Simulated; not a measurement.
# Simulated STM of Cl-SnSn-Cl chair, 3 layers, AB, part 3 of 3

Wanted: filled- and empty-state images of Cl-SnSn-Cl chair, 3 layers, AB.

Plane-wave DFT, PBE-D3(BJ), built-in PAW (the session's first sound run).

So far. Step 2 (Relaxation): The lattice constant a goes from 4.587 to 4.867 Å. Step 3 (Band densities for the images): Over the biases and setpoints the corrugation runs from 0.13 to 1.5 Å.

**4. The same run with other settings**

Level of this step: plane-wave DFT, PBE-D3(BJ), built-in PAW; Tersoff-Hamann images.

A run with a changed input: it repeats the earlier run that gave the images with kpoints.mp_grid.grid from [18, 18, 1] to [4, 4, 1]; its output block differs too.

input.yaml reads:

```yaml
crystal:
  lattice:
    - [4.867229955, 0.0, 0.0]
    - [-2.4336149775, 4.2151447871, 0.0]
    - [0.0, 0.0, 39.1996403389]
  atoms:
    - { symbol: Cl, position: [0.6666666667, 0.3333333333, 0.2168387242] }
    - { symbol: Sn, position: [0.6666666667, 0.3333333333, 0.2773356646] }
    - { symbol: Sn, position: [0.3333333333, 0.6666666667, 0.2945284656] }
    - { symbol: Cl, position: [0.3333333333, 0.6666666667, 0.354990439] }
    - { symbol: Cl, position: [0.0, 0.0, 0.4173739323] }
    - { symbol: Sn, position: [0.0, 0.0, 0.4778418727] }
    - { symbol: Sn, position: [0.6666666667, 0.3333333333, 0.4950025456] }
    - { symbol: Cl, position: [0.6666666667, 0.3333333333, 0.5554927667] }
    - { symbol: Cl, position: [0.6666666667, 0.3333333333, 0.6449565658] }
    - { symbol: Sn, position: [0.6666666667, 0.3333333333, 0.7054409345] }
    - { symbol: Sn, position: [0.3333333333, 0.6666666667, 0.7226645066] }
    - { symbol: Cl, position: [0.3333333333, 0.6666666667, 0.7831612758] }
kpoints:
  mp_grid: { grid: [4, 4, 1] }
hamiltonian:
  xc: pbe
  dispersion: d3bj
scf:
  occupations: { method: fermi_dirac, width: 0.05 }
  convergence: { dr2_threshold: 1.0e-09 }
  n_extra_bands: 20
efield:
  axis: 3
  dipole_correction: true
  ramp_position: 0.97
  ramp_width: 0.06
output:
  band_densities: [{ e_range: [-1.5, 0] }, { e_range: [0, 1.5] }]
  write_potential: true
  write_density: true
  volumetric_format: npy
```

The run is started by

```
dft run input.yaml --threads 4 --pin off --max-ram 6144MiB --backend cpu --events-out ev --progress --plain --runs-dir out
```

Numbers of over 12 decimals in the logs are rounded to 6 here.

The log of the run:

```text
[...]
Crystal: 12 atoms, lattice volume = 804.223 Å³
Basis set: ecut = 420 eV, 15725 PW (Γ)
Bands: 83, of which v1, the nominal top of the filled ones, is band 63 counted from 1 (62 counted from 0)
Symmetry: 6 space group operations
[...]
k-points: 4 of 16 (time reversal used)
[...]
SCF iter   1: F=—  HF=-42630.929664 eV  |F-HF|=—  |Δ(HF+E_count)|=         —  Δρ=2.45e-3  dr2=2.84e-1  ethr=1.77e-3  p=-0.000 e·Å  D=-7.22e-7 V/Å  ΔV_dip=0.00 eV  dr2_dipole=4.32e-4  V_vac-E_F(+/−)=6.86/6.86 eV  ⟨swp⟩=7.8  Hψ=1597  notcnv=0  defer=17
[...]
SCF iter  10: F=-42630.879384 eV  HF=-42630.879384 eV  |F-HF|=1.16e-10  |Δ(HF+E_count)|=   1.12e-9  Δρ=1.29e-7  dr2=2.36e-10  ethr=1.00e-12  p=0.000 e·Å  D=7.35e-5 V/Å  ΔV_dip=-0.00 eV  dr2_dipole=4.27e-11  V_vac-E_F(+/−)=6.40/6.40 eV  ⟨swp⟩=14.5  Hψ=1576  notcnv=0
SCF 1 converged in 10 iterations: F = -42630.879384 eV  dr2 = 2.36e-10
[...]
SCF converged after 10 iterations
Free energy (F): -42630.879384 eV
[...]
Internal energy: -42630.854056 eV  (E = F + TS)
E sigma→0 (E₀):  -42630.866720 eV
Entropy (-TS):   -0.025328 eV (-2.111 meV/atom)
Fermi energy:    -1.182877 eV
Dipole field:    D = 0.000069 V/Å  (p = 0.000307 e·Å, saw-weighted, corrected)
Work function:   Φ+ = 6.3953 eV   Φ− = 6.3980 eV
[...]
--- Band table (eV) ---
  k-point 0: bands = [... 59 lower, -1.6200, -1.2085, -1.2085, -1.1827, -1.1827, -1.1576, -1.1576, 0.5585, ... 16 higher]
  k-point 1: bands = [... 59 lower, -2.8686, -1.6967, -1.6590, -1.6205, 0.2057, 0.2121, 0.2175, 1.0124, ... 16 higher]
  k-point 2: bands = [... 59 lower, -3.1112, -2.0067, -1.9546, -1.8984, 0.0562, 0.0624, 0.0695, 1.7298, ... 16 higher]
  k-point 3: bands = [... 59 lower, -3.0503, -2.3802, -2.3677, -2.3641, 1.5830, 1.6765, 1.7580, 2.0058, ... 16 higher]
--- Band densities, each state counted as filled ---
  window                                       electrons  max residual (eV)  cut levels
  e_range: [-1.5, 0]                            6.500000             4.5e-6           0
  e_range: [0, 1.5]                             3.625000             3.0e-4           0
```

It took 13 s on 4 threads of Arm Neoverse V1, shared host; peak memory 1.3 GiB.

```
                                    quantity  this run  earlier run  difference
              work function, upper face (eV)     6.395        6.337       0.059
               dipole along the normal (e·Å)   3.07e-4     -1.26e-5      3.2e-4
              decay constant at -1.5 V (Å⁻¹)     1.558        1.568      -0.011
              decay constant at +1.5 V (Å⁻¹)     1.304        1.321      -0.017
corrugation at +1.5 V, setpoint from 3 Å (Å)    0.9902        1.116       -0.13
```

What moves beyond 0.01 in its unit (for the dipole 0.5 % and 5e-5 e·Å, for corrugations under 0.1 Å a tenth of their size): corrugation at +1.5 V, setpoint from 3 Å (-0.126 Å), dipole along the normal (+0.00032 e·Å), work function, upper face (+0.0588 eV), decay constant at +1.5 V (-0.0173 Å⁻¹) and decay constant at -1.5 V (-0.0105 Å⁻¹).

The change shows in the results, which are not taken further.

**5. The same run with other settings**

This step: plane-wave DFT, PBE-D3(BJ), built-in PAW; Tersoff-Hamann images, but for the change named below.

Another changed input: it repeats the earlier run that gave the images with hamiltonian.pseudopotentials to kind: nc and kpoints.mp_grid.grid from [18, 18, 1] to [27, 27, 1]; its output block differs too.

input.yaml, as its differences from that of step 4:

```diff
@@ -19,3 +19,3 @@
 kpoints:
-  mp_grid: { grid: [4, 4, 1] }
+  mp_grid: { grid: [27, 27, 1] }
 hamiltonian:
@@ -23,2 +23,3 @@
   dispersion: d3bj
+  pseudopotentials: { kind: nc }
 scf:
```

The log of the run:

```text
scf.n_extra_bands = 20 over 63 filled bands (N_el = 126.0): the run solves 83 bands
Engine: dft, aarch64-unknown-linux-gnu
Pseudopotentials: kind: nc
Pseudopotential: Cl, nc, valence charge 7, recommended cutoff 789.130201 eV (normal), Cl.nc.paw (PseudoDojo's, or run here from an input of PseudoDojo's: the run reads no file of this project's for it)
Pseudopotential: Sn, nc, valence charge 14, recommended cutoff 979.609905 eV (normal), Sn.nc.paw
Functional definition: PBE
  parameter kappa = 0.804
  parameter beta = 0.066725
  exchange = pbe_x(kappa = kappa, mu = beta*pi^2/3)
  correlation = pbe_c(beta = beta)
name one with --spill-dir DIR, on a local disk that has 1.74 GiB free on top of a fifth of its size, which is kept free (a 1 TiB disk: 206.54 GiB free)
with nothing else changed it takes a maximum of at least 6.01 GiB, with nothing to spare, and 6.61 GiB leaves up to a tenth: --max-ram 6.61GiB where that set the maximum, else more of the term that did, and with no share typed, where 6.61 GiB is over 0.88 of the host's memory or its container's limit, a share of 0.88 or more that holds the maximum too (--max-ram-frac F), where one does; The budget is ten elevenths of [...]
```

Wall time 1.6 s (4 threads); peak memory 0.48 GiB.

The input was rejected at the start.

**6. What came out**

| Property | Result |
| --- | --- |
| work function | 6.34 eV |
| filled states, sample bias -1 V, setpoint the mean density at 3 Å | corrugation 1.5 Å, highest 1.1 Å off the nearest upper atom (Cl) |
| filled states, sample bias -1 V, setpoint the mean density at 5 Å | corrugation 0.31 Å, highest 1.4 Å off the nearest upper atom (Cl) |
| filled states, sample bias -1.5 V, setpoint the mean density at 3 Å | corrugation 1.2 Å, highest 1.2 Å off the nearest upper atom (Cl) |
| filled states, sample bias -1.5 V, setpoint the mean density at 5 Å | corrugation 0.33 Å, highest 2.8 Å off the nearest upper atom (Cl) |
| filled states, sample bias -2.5 V, setpoint the mean density at 3 Å | corrugation 0.45 Å, highest over Cl |
| filled states, sample bias -2.5 V, setpoint the mean density at 5 Å | corrugation 0.13 Å, highest over Cl |
| empty states, sample bias +1 V, setpoint the mean density at 5 Å | corrugation 0.50 Å, highest over Cl |
| empty states, sample bias +1.5 V, setpoint the mean density at 3 Å | corrugation 1.1 Å, highest over Cl |
| empty states, sample bias +1.5 V, setpoint the mean density at 5 Å | corrugation 0.62 Å, highest over Cl |
| empty states, sample bias +2.5 V, setpoint the mean density at 3 Å | corrugation 0.88 Å, highest over Cl |
| empty states, sample bias +2.5 V, setpoint the mean density at 5 Å | corrugation 0.27 Å, highest over Cl |

What this shows: The bright spots lie over a point to the side of Cl or, by bias and height, over a site between the upper atoms or, by bias and height, over Cl in the filled states and over Cl in the empty states, with corrugations from 0.13 to 1.5 Å. Between 3 and 5 Å the density falls as exp(−2κz) with κ from 1.10 to 1.63 Å⁻¹, so the current drops by a factor of 9.1 to 26 per ångström. The Tersoff-Hamann model takes an s-wave tip and leaves out forces between tip and sample. Spin-orbit coupling is left out, which matters for the bands of elements this heavy.

[Logs are printed without paths, hosts, clocks, repeated set-up lines and the standing remarks that a program may print on its own settings, such as how far it seeks lower states.]

[Hosts, paths, dates, database ids (printed as entryN), source tags and the programs' standing remarks are cut or masked in the printed files.]
